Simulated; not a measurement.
# Calculated records

### Tl2Se (model cell, started as cuprite): relaxing the cell for a phonon run

Symmetry: Pn-3m, No. 224, cubic system. Conventional cell: a = 6.873 Å, b = 6.873 Å, c = 6.873 Å, α = 90.00°, β = 90.00°, γ = 90.00°. Nearest to Se lie 4 Tl at 2.98 Å. Nearest to Tl lie 2 Se at 2.98 Å. Farther neighbours and most contacts between anions are not listed.

```xyz
6
Lattice="6.8726 0.0000 0.0000 0.0000 6.8726 0.0000 0.0000 0.0000 6.8726" Properties=species:S:1:pos:R:3 pbc="T T T"
Se    0.0000    0.0000    0.0000
Se    3.4363    3.4363    3.4363
Tl    1.7181    1.7181    1.7181
Tl    5.1544    5.1544    1.7181
Tl    5.1544    1.7181    5.1544
Tl    1.7181    5.1544    5.1544
```

```yaml
method: DFT PBEsol, scalar-relativistic, plane waves, PAW
program: unnamed code
settings_of_one_run: cutoff 420 eV, 6×6×6 k-mesh, Methfessel-Paxton occupations, smearing width 0.2 eV
cost: 4 runs, 27 s in all on 8 threads of Arm Neoverse V2, shared host (the runs of this entry)
notes: The structure was built from a prototype and need not be the compound’s stable phase. Spin-orbit coupling is left out, which can matter for the heavy elements here. The starting cell was built on a prototype and not taken from a measurement, so the phase need not exist.
space_group_after_relaxation_within_0p01_a: Pn-3m
lattice_constant_a: 6.873 Å
lattice_constant_b: 6.873 Å
lattice_constant_c: 6.873 Å
volume_per_atom: 54.1 Å³
```

The forces vanish by symmetry and the pressure is -0.008 GPa, within the tolerances set. The cell now holds 54.10 Å³/atom. The relaxation keeps the symmetry of its start, so it says nothing on stability against lower symmetry.

[Logs are printed without paths, hosts, clocks, repeated set-up lines and the standing remarks that a program may print on its own settings, such as how far it seeks lower states.]

[Hosts, paths, dates, database ids (printed as entryN), source tags and the programs' standing remarks are cut or masked in the printed files.]
